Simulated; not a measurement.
# What other settings do to the phonons of LaScN2 (built on the sites of a database entry of LaN)

Wanted: the effect of changed and faulty phonon settings on LaScN2 (built on the sites of a database entry of LaN).

Program: an electronic-structure code. Level of theory: DFT PBEsol, scalar-relativistic, plane waves, PAW. Results are calculated unless marked as measured.

The structure was built from a prototype and need not be the compound's stable phase.

### 1. Starting point

The structure is tetragonal, space group P4mm (No. 99). Conventional cell: a = 4.181 Å, b = 4.181 Å, c = 3.515 Å, α = 90.00°, β = 90.00°, γ = 90.00°. La has 8 N at 2.42 to 3.11 Å nearest. Sc has 4 N at 2.15 Å nearest. N has 2 Sc at 2.15 Å and 4 La at 2.42 to 3.11 Å nearest. Farther neighbours and most contacts between anions are not listed.

Coordinates:

```cif
data_structure
_symmetry_space_group_name_H-M 'P4mm'
_symmetry_Int_Tables_number 99
_cell_length_a 4.1810
_cell_length_b 4.1810
_cell_length_c 3.5154
_cell_angle_alpha 90.000
_cell_angle_beta 90.000
_cell_angle_gamma 90.000
_cell_volume 61.45
loop_
_atom_site_label
_atom_site_type_symbol
_atom_site_symmetry_multiplicity
_atom_site_Wyckoff_symbol
_atom_site_fract_x
_atom_site_fract_y
_atom_site_fract_z
_atom_site_occupancy
La1 La 1 b 0.50000 0.50000 0.29344 1
Sc1 Sc 1 a 0.00000 0.00000 0.80890 1
N1 N 2 c 0.50000 0.00000 0.94883 1
```

### 2. Modes at Γ

The cell comes from relaxations at this level that are not shown. The zone centre is the only wavevector solved here; it holds the modes that light can see, as far as symmetry allows. The response to a homogeneous field gives the Born charges and the dielectric tensor.

File input.yaml:

```yaml
crystal:
  lattice:
    - [4.1809700627, 0.0, 0.0]
    - [0.0, 4.1809700627, 0.0]
    - [0.0, 0.0, 3.5154335682]
  atoms:
    - { symbol: La, position: [0.5, 0.0, 0.2934449489] }
    - { symbol: Sc, position: [0.0, 0.5, 0.808904693] }
    - { symbol: "N", position: [0.5, 0.5, -0.051174821] }
    - { symbol: "N", position: [0.0, 0.0, -0.051174821] }
kpoints:
  mp_grid: { grid: [12, 12, 12] }
hamiltonian:
  xc: pbesol
scf:
  occupations: { method: fixed }
output:
  eigenvalues: true
phonons:
  method: dfpt
  dielectric: true
  rigid_motions: translations
```

Started as:

```
dft run input.yaml --threads 4 --pin off --max-ram 14336MiB --backend cpu --events-out ev --progress --plain --runs-dir out
```

Numbers of over 12 decimals in the logs are rounded to 6 here.

The log of the run:

```text
Engine: dft, aarch64-unknown-linux-gnu
Pseudopotentials: kind: paw
Pseudopotential: La, paw, valence charge 11, recommended cutoff 420 eV (normal), La.paw
Pseudopotential: Sc, paw, valence charge 11, recommended cutoff 420 eV (normal), Sc.paw
Pseudopotential: N, paw, valence charge 5, recommended cutoff 420 eV (normal), N.paw
Functional definition: PBEsol
  exchange = pbesol_x
  correlation = pbesol_c
Crystal: 4 atoms, lattice volume = 61.452 Å³
Basis set: ecut = 420 eV, 1203 PW (Γ), exchange–correlation on 60×60×48 points (8 copies of the dense FFT grid, shifted against one another)
Bands: 20, of which v1, the nominal top of the filled ones, is band 16 counted from 1 (15 counted from 0)
Symmetry: 8 space group operations
k-points: 868 of 1728 (irreducible under 1 space group operation, time reversal used)
Non-local potential: La, projectors of the file, l = 0: 3, l = 1: 2, l = 2: 2, l = 3: 3
Non-local potential: Sc, projectors of the file, l = 0: 3, l = 1: 2, l = 2: 3, l = 3: 1
Non-local potential: N, projectors of the file, l = 0: 2, l = 1: 2, l = 2: 1
PAW form: soft (Blöchl's): semilocal exchange-correlation on the pseudo side does not see the compensation charge
PAW frozen core: La, regenerated for the run's functional, and the local potential with it (the file was generated under x = pbe(κ = 0.804, μ = 0.219515), c = pbe(β = 0.066725))
PAW frozen core: Sc, regenerated for the run's functional, and the local potential with it (the file was generated under x = pbe(κ = 0.804, μ = 0.219515), c = pbe(β = 0.066725))
PAW frozen core: N, regenerated for the run's functional, and the local potential with it (the file was generated under x = pbe(κ = 0.804, μ = 0.219515), c = pbe(β = 0.066725))
PAW one-centre angular grid: La, 590 points (default); XC on 64 Gauss nodes
PAW one-centre angular grid: Sc, 590 points (default); XC on 64 Gauss nodes
PAW one-centre angular grid: N, 110 points (default); XC on 64 Gauss nodes
Initial density: superposition of atomic densities (neutral atoms: chi_scale 0, normalization atom), corrected by the library's trained network
Initial wavefunctions: pseudopotential atomic-orbital guess
Functional: x = pbesol(κ = 0.804, μ = 0.123457), c = pbesol(β = 0.046)
SCF iter   1: F=—  HF=-9034.918677 eV  |F-HF|=—  |Δ(HF+E_count)|=         —  Δρ=1.11e-2  dr2=8.03e-2  ethr=1.77e-3  ⟨swp⟩=4.0  Hψ=70275  notcnv=0  defer=1330
preconditioner: auto → Resta (q_TF=auto, 2.447 Å⁻¹)  ε∞=6.1  [insulator: Δε(μ)=0.392 eV  Ē_g=9.876 eV  n_scr=18 (ndim 8)  ℏωp=22.2 eV  f_vac=0.000  ε∞_Penn≈6.1]
SCF iter   2: F=—  HF=-9034.902678 eV  |F-HF|=—  |Δ(HF+E_count)|=   1.60e-2  Δρ=4.25e-3  dr2=1.43e-2  ethr=2.51e-4  ⟨swp⟩=2.7  Hψ=33481  notcnv=0  defer=1694
SCF iter   3: F=—  HF=-9034.901076 eV  |F-HF|=—  |Δ(HF+E_count)|=   1.60e-3  Δρ=2.49e-3  dr2=3.59e-3  ethr=4.46e-5  ⟨swp⟩=2.8  Hψ=29856  notcnv=0  defer=1724
SCF iter   4: F=—  HF=-9034.900804 eV  |F-HF|=—  |Δ(HF+E_count)|=   2.71e-4  Δρ=7.88e-4  dr2=5.95e-4  ethr=1.12e-5  ⟨swp⟩=2.0  Hψ=26532  notcnv=0  defer=1724
SCF iter   5: F=—  HF=-9034.900790 eV  |F-HF|=—  |Δ(HF+E_count)|=   1.46e-5  Δρ=1.93e-4  dr2=2.10e-5  ethr=1.86e-6  ⟨swp⟩=2.8  Hψ=31820  notcnv=0  defer=1727
SCF iter   6: F=—  HF=-9034.900793 eV  |F-HF|=—  |Δ(HF+E_count)|=   3.14e-6  Δρ=2.45e-5  dr2=3.12e-7  ethr=6.57e-8  ⟨swp⟩=2.4  Hψ=29399  notcnv=0  defer=1365
SCF iter   7: F=—  HF=-9034.900793 eV  |F-HF|=—  |Δ(HF+E_count)|=   2.10e-7  Δρ=5.48e-6  dr2=1.05e-8  ethr=9.74e-10  ⟨swp⟩=2.1  Hψ=29434  notcnv=0  defer=274
SCF iter   8: F=—  HF=-9034.900793 eV  |F-HF|=—  |Δ(HF+E_count)|=   1.87e-9  Δρ=1.16e-6  dr2=5.92e-10  ethr=3.29e-11  ⟨swp⟩=2.0  Hψ=30940  notcnv=0  defer=272
SCF iter   9: F=-9034.900793 eV  HF=-9034.900793 eV  |F-HF|=3.64e-12  |Δ(HF+E_count)|=  7.46e-11  Δρ=2.65e-7  dr2=3.21e-11  ethr=1.00e-12  ⟨swp⟩=10.3  Hψ=111069  notcnv=0
SCF 1 converged in 9 iterations: F = -9034.900793 eV  dr2 = 3.21e-11
  greatest PAW one-centre occupation: 0.998 electrons in one spin orbital (limit 2), on the Sc atom at site 1 (counted from 0), in its partial waves of l = 0
DFPT response loops at Γ: preconditioner auto → Resta (q_TF=auto, 2.447 Å⁻¹)  ε∞=13.1 (no band partly filled); β = 1.00, the filter's whole step (`scf.mixing.beta` (0.50) is not read by the response loops at its default; to damp them type it under 1.00, their step now; it binds the ground state too); Broyden in place of MSR1
── the response to a field inside a basis, on 12×12×12 k-points: an SCF that follows is theirs, and a resumed run solves both again ──
Bands: 17, of which v1, the nominal top of the filled ones, is band 16 counted from 1 (15 counted from 0)
k-points: 126 of 1728 (time reversal used)
Initial density: handed on by an earlier stage of this run
Initial wavefunctions: pseudopotential atomic-orbital guess (no wavefunctions were taken with the density)
Eigensolver: Dense (126 Hₖ)
SCF iter   1: F=—  HF=-9034.898956 eV  |F-HF|=—  |Δ(HF+E_count)|=         —  Δρ=2.42e-4  dr2=6.78e-6  ethr=1.00e-1
preconditioner: auto → Resta (q_TF=auto, 2.447 Å⁻¹)  ε∞=7.7  [insulator: Δε(μ)=0.365 eV  Ē_g=8.557 eV  n_scr=18 (ndim 8)  ℏωp=22.2 eV  f_vac=0.000  ε∞_Penn≈7.7]
SCF iter   2: F=—  HF=-9034.898960 eV  |F-HF|=—  |Δ(HF+E_count)|=   3.74e-6  Δρ=1.19e-4  dr2=2.62e-6  ethr=2.12e-8
SCF iter   3: F=—  HF=-9034.898961 eV  |F-HF|=—  |Δ(HF+E_count)|=   1.20e-6  Δρ=5.81e-5  dr2=3.64e-7  ethr=8.18e-9
SCF iter   4: F=-9034.898961 eV  HF=-9034.898961 eV  |F-HF|=2.58e-9  |Δ(HF+E_count)|=   3.60e-7  Δρ=3.23e-6  dr2=2.64e-9  ethr=1.14e-9
SCF 1 converged in 4 iterations: F = -9034.898961 eV  dr2 = 2.64e-9
DFPT response loops at Γ: preconditioner auto → Resta (q_TF=auto, 2.447 Å⁻¹)  ε∞=12.8 (no band partly filled); β = 1.00, the filter's whole step (`scf.mixing.beta` (0.50) is not read by the response loops at its default; to damp them type it under 1.00, their step now; it binds the ground state too); Broyden in place of MSR1
WARN: field response: ε∞ stands inside a basis, on 12×12×12 points; the force constants stand on the 12×12×12 k-mesh, whose period is 12.30 times the interband length at k = (0.0000, 0.0000, 0.0000), direct gap 0.722 eV, under 14: take them and everything formed from them as unconverged, and compare with a denser kpoints.mp_grid
SCF converged after 9 iterations
Free energy (F): -9034.900793 eV
Harris-Foulkes:  -9034.900793 eV  (|F-HF|=3.64e-12)
Internal energy: -9034.900793 eV  (E = F + TS)
E sigma→0 (E₀):  -9034.900793 eV
Fermi energy:    11.654280 eV
--- Per-component energies (eV) ---
  E_band       = -106.453056
  E_kinetic    = 716.530755
  E_local      = -1392.635038  (includes V_loc(G=0)·N_el)
  E_nonlocal   = 272.088269
  E_hartree    = 473.848867
  E_xc         = -363.687302
  E_vxc        = -431.725762  (∫ρ·V_xc dr)
  E_paw        = -6505.219071  (= ΣΔE_a)
  E_vpaw       = -218.409107  (= ΣTr[D̂ρ^β])
  E_aug_tail   = 0.000193  (compensation charges beyond the density's cutoff)
  E_ewald      = -2236.182197
  E_core_change = 0.354732  (= ΣΔE_core)
  E_smearing   = -0.000000  (= −TS)
  E_closure    = 0.000000  (closes the sum)
  Σ components = -9034.900793   (vs F -9034.900793, Δ=0.00e0)
--- Band table (eV; the first three rows and the last of 868) ---
  k-point 0: bands = [... 12 lower, 9.9264, 10.6943, 11.5914, 11.5914, 12.3133, 13.2717, 14.8131, 14.8131]
  k-point 1: bands = [... 12 lower, 9.8604, 10.5156, 11.5035, 11.5035, 12.4173, 13.3117, 14.8471, 14.8471]
  k-point 2: bands = [... 12 lower, 9.6662, 10.0785, 11.3101, 11.3101, 12.7631, 13.4259, 14.9008, 14.9008]
  k-point 867: bands = [... 12 lower, 10.0165, 10.0165, 10.1241, 11.0897, 12.3997, 14.8840, 14.8840, 15.6591]
--- Phonons (Γ-DFPT): 7 representative perturbations + reference, on 868 of 1728 k-points (Σ response iterations 21) ---
  k mesh reduced under 1 symmetry operation, with k and −k counted as one. Each operation leaves every solved perturbation unchanged. A smaller set is not considered because the run solves the response to a homogeneous field
  ASR residual: 1.591e-4 → 0.000e0 eV/Å²; symmetrization residual: 1.160e-5 eV/Å²
  ASR residual per site (eV/Å²): 5.12e-5 1.59e-4 6.22e-5 6.22e-5
  Γ frequencies (cm⁻¹): 0.00 0.00 0.00 119.72 207.55 224.94 224.94 326.40 326.40 362.43 491.66 491.66
  ε∞ (high-frequency dielectric tensor):
       14.442881     0.000000    -0.000000
        0.000000    14.442881     0.000000
       -0.000000     0.000000     8.525952
  ε⁰ (static dielectric tensor: ions relaxed, cell fixed):
       44.281937    -0.000000    -0.000000
       -0.000000    44.281937    -0.000000
       -0.000000    -0.000000    14.827065
  ε⁰ − ε∞ (ionic part):
       29.839056    -0.000000    -0.000000
       -0.000000    29.839056    -0.000000
       -0.000000    -0.000000     6.301113
  softest optical mode at Γ: 119.72 cm⁻¹; the repairs (sum rule, projections) moved no ω² at Γ by more than (1.98 cm⁻¹)²
  Born effective charges Z* (e; rows j = field, columns β = displacement):
    site 0:
         3.98734    0.00000   -0.00000
         0.00000    3.98734    0.00000
        -0.00000    0.00000    3.21814
    site 1:
         5.48358    0.00000   -0.00000
         0.00000    5.48358    0.00000
        -0.00000    0.00000    1.46205
    site 2:
        -5.05953    0.00000    0.00000
         0.00000   -4.41139    0.00000
         0.00000    0.00000   -2.34010
    site 3:
        -4.41139    0.00000   -0.00000
         0.00000   -5.05953    0.00000
        -0.00000    0.00000   -2.34010
  Z* charge neutrality: 1.094e-3 e pre-enforcement
  solved inside a basis spanned on kpoints, on 12×12×12 k-points, its susceptibility summed on 16×16×14: ε∞ is read to err by 4.8e-2, Z* by 2.9e-2 e (field_mesh: kpoints solves on kpoints); Z* is corrected for what the basis lacks
  optical modes at Γ without the LO–TO term, one row a degenerate level:
      ω (cm⁻¹)  modes    IR ((D/Å)²/amu)
        119.72      1             0.0000
        207.55      1             1.4597
        224.94      2             0.2018
        326.40      2           181.4942
        362.43      1            19.3965
        491.66      2             2.8811
  optical modes at Γ + LO–TO along q̂ = [1.0000, 0.0000, 0.0000]:
      ω (cm⁻¹)  modes    IR ((D/Å)²/amu)
        119.72      1             0.0000
        207.55      1             1.4597
        224.94      1             0.1009
        225.05      1             0.0042
        326.40      1            90.7471
        362.43      1            19.3965
        486.44      1             2.8584
        491.66      1             1.4405
        577.39      1            89.4260
  optical modes at Γ + LO–TO along q̂ = [0.0000, 1.0000, 0.0000]:
      ω (cm⁻¹)  modes    IR ((D/Å)²/amu)
        119.72      1             0.0000
        207.55      1             1.4597
        224.94      1             0.1009
        225.05      1             0.0042
        326.40      1            90.7471
        362.43      1            19.3965
        486.44      1             2.8584
        491.66      1             1.4405
        577.39      1            89.4260
  optical modes at Γ + LO–TO along q̂ = [0.0000, 0.0000, 1.0000]:
      ω (cm⁻¹)  modes    IR ((D/Å)²/amu)
        119.72      1             0.0000
        214.85      1             0.3865
        224.94      2             0.2018
        326.40      2           181.4942
        461.71      1            20.4697
        491.66      2             2.8811
```

The job ended after 7 min (4 threads of Arm Neoverse V1, shared host; peak memory 5 GiB).

The column dr2 measures how far the density is from self-consistency, as an energy; F and HF (Harris–Foulkes) agree once it is small.

Numbers from this step:

```
gap on the k-mesh                                       : 0.3477 eV
volume per atom                                         : 15.36 Å³
sum-rule residual before enforcement                    : 1.59e-4 eV/Å²
miss of the charge sum rule                             : 0.001094 e
estimated error of the dielectric tensor                : 0.04820
estimated error of the Born charges                     : 0.02888 e
point group                                             : 4mm
highest optical mode at the zone centre (no LO-TO term) : 491.7 cm⁻¹
lowest optical zone-centre mode                         : 119.7 cm⁻¹
mean high-frequency dielectric constant                 : 12.47
largest Born charge (third of the trace)                : 4.143 e
mean static dielectric constant                         : 34.46
top of the zone-centre spectrum with the field          : 577.4 cm⁻¹
```

Without the LO-TO term. Patterns of degenerate modes are one choice out of their space. The modes at Γ (shares of kinetic energy by element, %):

```
mode  frequency (cm⁻¹)  symmetry  La %  Sc %  N %
   1               0.0  acoustic    66    21   13
   2               0.0  acoustic    66    21   13
   3               0.0  acoustic    66    21   13
   4             119.7        B1     0     0  100
   5             207.6        A1    32    59    9
   6             224.9         E    32    60    8
   7             224.9         E    32    60    8
   8             326.4         E     2    19   79
   9             326.4         E     2    19   79
  10             362.4        A1     2    20   78
  11             491.7         E     0     0  100
  12             491.7         E     0     0  100
```

Displacements in mode 4 (119.7 cm⁻¹), the largest set to 1:
```
La1  0.00  0.00  0.00
Sc2  0.00  0.00  0.00
N3   0.00  0.00  1.00
N4   0.00  0.00 -1.00
```

Displacements in mode 10 (362.4 cm⁻¹), the largest set to 1:
```
La1  0.00  0.00 -0.07
Sc2  0.00  0.00 -0.40
N3   0.00  0.00  1.00
N4   0.00  0.00  1.00
```

Before it was imposed, the acoustic sum rule was missed by 1.6e-4 eV/Å² and the charge sum rule by 0.0011 e. Small misses are needed for a sound result but don't prove that mesh and cutoff are converged. The lowest optical mode is real, 120 cm⁻¹.

The log warns of the k mesh: “the force constants stand on the 12×12×12 k-mesh, whose period is 12.30 times the interband length at k = (0.0000, 0.0000, 0.0000), direct gap 0.722 eV, under 14: take them and everything formed from them as unconverged”.

(Part 1 of 2 ends here.)

[Logs are printed without paths, hosts, clocks, repeated set-up lines and the standing remarks that a program may print on its own settings, such as how far it seeks lower states.]

[Hosts, paths, dates, database ids (printed as entryN), source tags and the programs' standing remarks are cut or masked in the printed files.]
